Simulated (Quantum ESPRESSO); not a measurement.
# The valence band of H5C3 as photoemission sees it, part 7 of 15

Aim: the valence spectrum of H5C3 from He I to hard X-rays, and which orbitals make each feature.

Quantum ESPRESSO 7.5; DFT, LDA, plane waves, ultrasoft GBRV pseudopotentials, scalar-relativistic (the session's first sound run).

So far. Step 5 (The base run: bands): The path shows an indirect gap of 4.29 eV (valence top at X, conduction bottom at Γ). The least direct gap is 4.45 eV. Step 6 (With PBEsol: self-consistent run): At this level the gap is 4.45 eV on the k-mesh of the self-consistent run, which can miss the band edges.

## Step 7: With PBEsol: levels for the DOS

Level of this step: DFT, PBEsol, plane waves, ultrasoft GBRV pseudopotentials, scalar-relativistic (Quantum ESPRESSO).

The levels for the density of states are solved on the fixed potential, without another SCF cycle.

nscf.in reads:

```
&control
  calculation = 'nscf'
  prefix = 'pes'
  outdir = './tmp'
  pseudo_dir = './pp'
  verbosity = 'high'
/
&system
  ibrav = 0
  nat = 32
  ntyp = 2
  ecutwfc = 40.0
  ecutrho = 200.0
  occupations = 'smearing'
  nbnd = 74
  smearing = 'fd'
  degauss = 0.00367
/
&electrons
  conv_thr = 1.9e-07
  mixing_beta = 0.5
  electron_maxstep = 120
  diago_full_acc = .true.
/
ATOMIC_SPECIES
C 12.0110 c_pbesol_v1.2.uspp.F.UPF
H 1.0080 h_pbesol_v1.4.uspp.F.UPF
CELL_PARAMETERS angstrom
 6.338450000 0.000000000 0.000000000
 3.038824015 5.628896065 0.000000000
 2.452150157 0.255178670 7.080709641
ATOMIC_POSITIONS crystal
C 0.571000000 0.585800000 0.753600000
C 0.429000000 0.414200000 0.246400000
C 0.489800000 0.834800000 0.798000000
C 0.510200000 0.165200000 0.202000000
C 0.687900000 0.914600000 0.684800000
C 0.312100000 0.085400000 0.315200000
C 0.931200000 0.763900000 0.736400000
C 0.068800000 0.236100000 0.263600000
C 0.992300000 0.505800000 0.759200000
C 0.007700000 0.494200000 0.240800000
C 0.830400000 0.425300000 0.765900000
C 0.169600000 0.574700000 0.234100000
H 0.557100000 0.576300000 0.611600000
H 0.442900000 0.423700000 0.388400000
H 0.442800000 0.516100000 0.851800000
H 0.557200000 0.483900000 0.148200000
H 0.311600000 0.956400000 0.770500000
H 0.688400000 0.043600000 0.229500000
H 0.459100000 0.849200000 0.951800000
H 0.540900000 0.150800000 0.048200000
H 0.720200000 0.898400000 0.531800000
H 0.279800000 0.101600000 0.468200000
H 0.623800000 0.105600000 0.701500000
H 0.376200000 0.894400000 0.298500000
H 0.088500000 0.787000000 0.626700000
H 0.911500000 0.213000000 0.373300000
H 0.928500000 0.824400000 0.868000000
H 0.071500000 0.175600000 0.132000000
H 0.183000000 0.377600000 0.771400000
H 0.817000000 0.622400000 0.228600000
H 0.893600000 0.234800000 0.780200000
H 0.106400000 0.765200000 0.219800000
K_POINTS automatic
8 8 6 0 0 0
```

The run is started by

```
$ OMP_NUM_THREADS=1 mpirun -n 4 pw.x -nk 4 -in nscf.in > nscf.out
```

What it wrote:

```text
[banner, memory and clock lines left out]
Program PWSCF v.7.5 starts

          URL

     Atomic positions and unit cell read from directory:
     ./tmp/pes.save/

     Message from routine setup:
     using ibrav=0 with symmetry is DISCOURAGED, use correct ibrav instead

     G-vector sticks info

     bravais-lattice index     =            0
     lattice parameter (alat)  =      11.9779  a.u.
     unit-cell volume          =    1704.8245 (a.u.)^3
     number of atoms/cell      =           32
     number of atomic types    =            2
     number of electrons       =        68.00
     number of Kohn-Sham states=           74
     kinetic-energy cutoff     =      40.0000  Ry
     charge density cutoff     =     200.0000  Ry
     Exchange-correlation= SLA  PW   PSX  PSC
                           (   1   4  10   8   0   0   0)

     celldm(1)=  11.977935  celldm(2)=   0.000000  celldm(3)=   0.000000
     celldm(4)=   0.000000  celldm(5)=   0.000000  celldm(6)=   0.000000

     crystal axes: (cart. coord. in units of alat)
               a(1) = (   1.000000   0.000000   0.000000 )
               a(2) = (   0.479427   0.888056   0.000000 )
               a(3) = (   0.386869   0.040259   1.117104 )

     reciprocal axes: (cart. coord. in units 2 pi/alat)
               b(1) = (  1.000000 -0.539861 -0.326858 )
               b(2) = (  0.000000  1.126056 -0.040581 )
               b(3) = (  0.000000  0.000000  0.895172 )

     PseudoPot. # 1 for C  read from file:
     ./pp/c_pbesol_v1.2.uspp.F.UPF
     Pseudo is Ultrasoft + core correction, Zval =  4.0
     Generated by new atomic code, or converted to UPF format
     Using radial grid of  721 points,  4 beta functions with:
                l(1) =   0
                l(2) =   0
                l(3) =   1
                l(4) =   1
     Q(r) pseudized with  8 coefficients,  rinner =    1.100   1.100   1.100

     PseudoPot. # 2 for H  read from file:
     ./pp/h_pbesol_v1.4.uspp.F.UPF
     Pseudo is Ultrasoft, Zval =  1.0
     Generated by new atomic code, or converted to UPF format
     Using radial grid of  615 points,  2 beta functions with:
                l(1) =   0
                l(2) =   0
     Q(r) pseudized with  8 coefficients,  rinner =    0.700

     atomic species   valence    mass     pseudopotential
     C                 4.00    12.01100     C ( 1.00)
     H                 1.00     1.00800     H ( 1.00)

      2 Sym. Ops., with inversion, found

                                    s                        frac. trans.

      isym =  1     identity

 cryst.   s( 1) = (     1          0          0      )
                  (     0          1          0      )
                  (     0          0          1      )

 cart.    s( 1) = (  1.0000000 -0.0000000  0.0000000 )
                  (  0.0000000  1.0000000 -0.0000000 )
                  (  0.0000000  0.0000000  1.0000000 )

      isym =  2     inversion

 cryst.   s( 2) = (    -1          0          0      )
                  (     0         -1          0      )
                  (     0          0         -1      )

 cart.    s( 2) = ( -1.0000000  0.0000000 -0.0000000 )
                  (  0.0000000 -1.0000000  0.0000000 )
                  (  0.0000000  0.0000000 -1.0000000 )

   Cartesian axes

     site n.     atom                  positions (alat units)
         1        C      tau(   1) = (   1.1433929   0.5505620   0.8418498  )
         2        C      tau(   2) = (   0.7229032   0.3777524   0.2752545  )
         3        C      tau(   3) = (   1.1987472   0.7734754   0.8914492  )
         4        C      tau(   4) = (   0.6675489   0.1548391   0.2256551  )
         5        C      tau(   5) = (   1.3913119   0.8397849   0.7649930  )
         6        C      tau(   6) = (   0.4749842   0.0885295   0.3521113  )
         7        C      tau(   7) = (   1.5823247   0.7080323   0.8226356  )
         8        C      tau(   8) = (   0.2839714   0.2202822   0.2944687  )
         9        C      tau(   9) = (   1.5285052   0.4797430   0.8481056  )
        10        C      tau(  10) = (   0.3377909   0.4485714   0.2689987  )
        11        C      tau(  11) = (   1.3306033   0.4085243   0.8555902  )
        12        C      tau(  12) = (   0.5356927   0.5197902   0.2615141  )
        13        H      tau(  13) = (   1.0700029   0.5364088   0.6832210  )
        14        H      tau(  14) = (   0.7962932   0.3919057   0.4338833  )
        15        H      tau(  15) = (   1.0197673   0.4926180   0.9515494  )
        16        H      tau(  16) = (   0.8465287   0.4356965   0.1655549  )
        17        H      tau(  17) = (   1.0682066   0.8803558   0.8607288  )
        18        H      tau(  18) = (   0.7980895   0.0479586   0.2563754  )
        19        H      tau(  19) = (   1.2344514   0.7924552   1.0632599  )
        20        H      tau(  20) = (   0.6318447   0.1358593   0.0538444  )
        21        H      tau(  21) = (   1.3566542   0.8192388   0.5940761  )
        22        H      tau(  22) = (   0.5096419   0.1090756   0.5230282  )
        23        H      tau(  23) = (   0.9458161   0.1220203   0.7836487  )
        24        H      tau(  24) = (   0.9204799   0.8062942   0.3334556  )
        25        H      tau(  25) = (   0.7082599   0.7241300   0.7000893  )
        26        H      tau(  26) = (   1.1580362   0.2041845   0.4170150  )
        27        H      tau(  27) = (   1.6595420   0.7670577   0.9696465  )
        28        H      tau(  28) = (   0.2067541   0.1612567   0.1474578  )
[...]
Crystallographic axes

     site n.     atom                  positions (cryst. coord.)
         1        C      tau(   1) = (  0.5710000  0.5858000  0.7536000  )
         2        C      tau(   2) = (  0.4290000  0.4142000  0.2464000  )
         3        C      tau(   3) = (  0.4898000  0.8348000  0.7980000  )
         4        C      tau(   4) = (  0.5102000  0.1652000  0.2020000  )
         5        C      tau(   5) = (  0.6879000  0.9146000  0.6848000  )
         6        C      tau(   6) = (  0.3121000  0.0854000  0.3152000  )
         7        C      tau(   7) = (  0.9312000  0.7639000  0.7364000  )
         8        C      tau(   8) = (  0.0688000  0.2361000  0.2636000  )
         9        C      tau(   9) = (  0.9923000  0.5058000  0.7592000  )
        10        C      tau(  10) = (  0.0077000  0.4942000  0.2408000  )
        11        C      tau(  11) = (  0.8304000  0.4253000  0.7659000  )
        12        C      tau(  12) = (  0.1696000  0.5747000  0.2341000  )
[...]
25        H      tau(  25) = (  0.0885000  0.7870000  0.6267000  )
        26        H      tau(  26) = (  0.9115000  0.2130000  0.3733000  )
[...]
-15.1678 -14.9587 -12.5052 -12.4470 -12.4217 -12.3558  -9.3841  -9.3727
    -8.9651  -8.8588  -7.0728  -6.9468  -6.7939  -6.4930  -5.3784  -4.8471
    -4.5659  -4.4422  -3.9806  -3.9616  -3.6849  -3.4539  -3.3872  -3.2289
    -3.0832  -2.9042  -1.9540  -1.7677  -1.6466  -1.6034  -1.4119  -1.3257
    -0.0549  -0.0199   4.7026   5.1458   5.2416   6.0193   6.4305   7.0411
     7.1539   7.3844   7.5556   8.0991   8.1288   8.6044   8.6180   9.1571
     9.4896   9.6179  10.1910  10.2566  10.5111  10.7777  10.8573  11.0500
    11.1458  11.3576  11.5431  11.9692  12.0966  12.8369  13.0534  13.8192
    13.8699  13.9086  14.3613  14.4800  14.6715  15.2022  15.2766  15.4158
    15.7934  15.9729

     occupation numbers
     1.0000   1.0000   1.0000   1.0000   1.0000   1.0000   1.0000   1.0000
     1.0000   1.0000   1.0000   1.0000   1.0000   1.0000   1.0000   1.0000
     1.0000   1.0000   1.0000   1.0000   1.0000   1.0000   1.0000   1.0000
     1.0000   1.0000   1.0000   1.0000   1.0000   1.0000   1.0000   1.0000
     1.0000   1.0000   0.0000   0.0000   0.0000   0.0000   0.0000   0.0000
     0.0000   0.0000   0.0000   0.0000   0.0000   0.0000   0.0000   0.0000
     0.0000   0.0000   0.0000   0.0000   0.0000   0.0000   0.0000   0.0000
[...]
0.0000   0.0000

          k = 0.0000 0.0000 0.1492 (  7287 PWs)   bands (ev):

[...]
15.7234  15.8198

     occupation numbers
[...]
0.0000   0.0000

          k = 0.0000 0.0000 0.2984 (  7283 PWs)   bands (ev):

[...]
15.6827  15.9593

     occupation numbers
[...]
0.0000   0.0000

          k = 0.0000 0.0000-0.4476 (  7260 PWs)   bands (ev):

[...]
15.8735  16.0871

     occupation numbers
[...]
0.0000   0.0000

          k = 0.0000 0.1408-0.0051 (  7281 PWs)   bands (ev):

[...]
15.6796  15.6939

     occupation numbers
[...]
0.0000   0.0000

          k = 0.0000 0.1408 0.1441 (  7279 PWs)   bands (ev):

[...]
15.5346  15.6751

     occupation numbers
[...]
0.0000   0.0000

          k = 0.0000 0.1408 0.2933 (  7275 PWs)   bands (ev):

[...]
15.4758  15.7396

     occupation numbers
[...]
0.0000   0.0000

          k = 0.0000 0.1408-0.4527 (  7262 PWs)   bands (ev):

[...]
15.6059  15.9796

     occupation numbers
[...]
0.0000   0.0000

          k = 0.0000 0.1408-0.3035 (  7266 PWs)   bands (ev):

[...]
occupation numbers
[...]
k = 0.0000 0.1408-0.1543 (  7285 PWs)   bands (ev):

[...]
occupation numbers
[...]
k = 0.0000 0.2815-0.0101 (  7283 PWs)   bands (ev):

[...]
occupation numbers
[...]
k = 0.0000 0.2815 0.1390 (  7271 PWs)   bands (ev):

[...]
occupation numbers
[...]
k = 0.0000 0.2815 0.2882 (  7258 PWs)   bands (ev):

[...]
occupation numbers
[...]
k = 0.0000 0.2815-0.4577 (  7267 PWs)   bands (ev):

[...]
occupation numbers
[...]
k = 0.0000 0.2815-0.3085 (  7287 PWs)   bands (ev):

[...]
occupation numbers
[...]
k = 0.0000 0.2815-0.1593 (  7273 PWs)   bands (ev):

[...]
occupation numbers
[...]
k = 0.0000 0.4223-0.0152 (  7283 PWs)   bands (ev):

[...]
k = 0.0000 0.4223 0.1340 (  7281 PWs)   bands (ev):

[...]
k = 0.0000 0.4223 0.2832 (  7258 PWs)   bands (ev):

[...]
k = 0.0000 0.4223-0.4628 (  7266 PWs)   bands (ev):

[...]
k = 0.0000 0.4223-0.3136 (  7282 PWs)   bands (ev):

[...]
k = 0.0000 0.4223-0.1644 (  7278 PWs)   bands (ev):

[...]
k = 0.0000-0.5630 0.0203 (  7278 PWs)   bands (ev):

[...]
k = 0.0000-0.5630 0.1695 (  7278 PWs)   bands (ev):

[...]
k = 0.0000-0.5630 0.3187 (  7275 PWs)   bands (ev):

[...]
k = 0.0000-0.5630-0.4273 (  7274 PWs)   bands (ev):

[...]
k = 0.1250-0.0675-0.0409 (  7279 PWs)   bands (ev):

[...]
k = 0.1250-0.0675 0.1083 (  7293 PWs)   bands (ev):

[...]
k = 0.1250-0.0675 0.2575 (  7287 PWs)   bands (ev):

[...]
k = 0.1250-0.0675-0.4884 (  7270 PWs)   bands (ev):

[...]
k = 0.1250-0.0675-0.3392 (  7277 PWs)   bands (ev):

[...]
k = 0.1250-0.0675-0.1901 (  7285 PWs)   bands (ev):

[...]
k = 0.1250 0.0733-0.0459 (  7289 PWs)   bands (ev):

[...]
k = 0.1250 0.0733 0.1033 (  7273 PWs)   bands (ev):

[...]
k = 0.1250 0.0733 0.2525 (  7279 PWs)   bands (ev):

[...]
k = 0.1250 0.0733-0.4935 (  7275 PWs)   bands (ev):

[...]
k = 0.1250 0.0733-0.3443 (  7275 PWs)   bands (ev):

[...]
-3.1590  -3.0578  -1.
[... cut ...]
000
[...]
k = 0.3750-0.0617 0.0216 (  7283 PWs)   bands (ev):

[...]
k = 0.3750-0.0617 0.1707 (  7294 PWs)   bands (ev):

[...]
k = 0.3750-0.0617-0.5752 (  7290 PWs)   bands (ev):

[...]
k = 0.3750-0.0617-0.4260 (  7297 PWs)   bands (ev):

[...]
k = 0.3750-0.0617-0.2768 (  7293 PWs)   bands (ev):

[...]
k = 0.3750 0.0791-0.1327 (  7286 PWs)   bands (ev):

[...]
occupation numbers
[...]
k = 0.3750 0.0791 0.0165 (  7279 PWs)   bands (ev):

[...]
occupation numbers
[...]
k = 0.3750 0.0791 0.1657 (  7292 PWs)   bands (ev):

[...]
occupation numbers
[...]
k = 0.3750 0.0791-0.5803 (  7308 PWs)   bands (ev):

[...]
occupation numbers
[...]
k = 0.3750 0.0791-0.4311 (  7296 PWs)   bands (ev):

[...]
15.1854  15.1991

     occupation numbers
[...]
0.0000   0.0000

          k = 0.3750 0.0791-0.2819 (  7286 PWs)   bands (ev):

[...]
15.0845  15.5089

     occupation numbers
[...]
0.0000   0.0000

          k = 0.3750 0.2198-0.1378 (  7294 PWs)   bands (ev):

[...]
15.3166  15.4923

     occupation numbers
[...]
0.0000   0.0000

          k = 0.3750 0.2198 0.0114 (  7288 PWs)   bands (ev):

[...]
15.2866  15.3785

     occupation numbers
[...]
0.0000   0.0000   0.0000   0.0000   0.0000   0.0000   0.0000   0.0000
     0.0000   0.0000   0.0000   0.0000   0.0000   0.0000   0.0000   0.0000
     0.0000   0.0000

          k = 0.3750 0.2198 0.1606 (  7294 PWs)   bands (ev):

   -15.0699 -14.9527 -12.6338 -12.6160 -12.4681 -12.4021  -9.4406  -9.3553
    -8.8458  -8.7161  -6.7386  -6.5989  -6.4057  -6.3752  -5.1228  -4.8386
    -4.7542  -4.5891  -4.2027  -4.1480  -3.7714  -3.6544  -3.5388  -3.4516
    -3.3643  -3.0383  -2.0988  -1.8899  -1.7656  -1.7074  -1.3891  -1.3261
    -0.0678   0.0075   4.9820   5.2344   5.7913   6.3640   6.6960   6.8455
     7.2178   7.5859   7.9642   8.3937   8.7009   8.7352   8.9904   9.1635
     9.5208   9.6746   9.9515  10.0497  10.
```

The job ended after 9.4 min (4 MPI ranks of Arm Neoverse V1, shared host; 38 min of CPU time).

This step gave:

```yaml
fermi_energy: 2.476 eV
```

(Continued in part 8 of 15.)

[Logs are printed without paths, hosts, clocks, repeated set-up lines and the standing remarks that a program may print on its own settings, such as how far it seeks lower states.]

[Hosts, paths, dates, database ids (printed as entryN), source tags and the programs' standing remarks are cut or masked in the printed files.]

[Maps of the electrostatic potential energy from the unnamed code leave out the sawtooth potential of an applied field or a dipole correction, so their vacuum need not be flat; work functions include it.]

[Peak lists hold at most the 14 tallest peaks of each spectrum; further lines can be left out.]
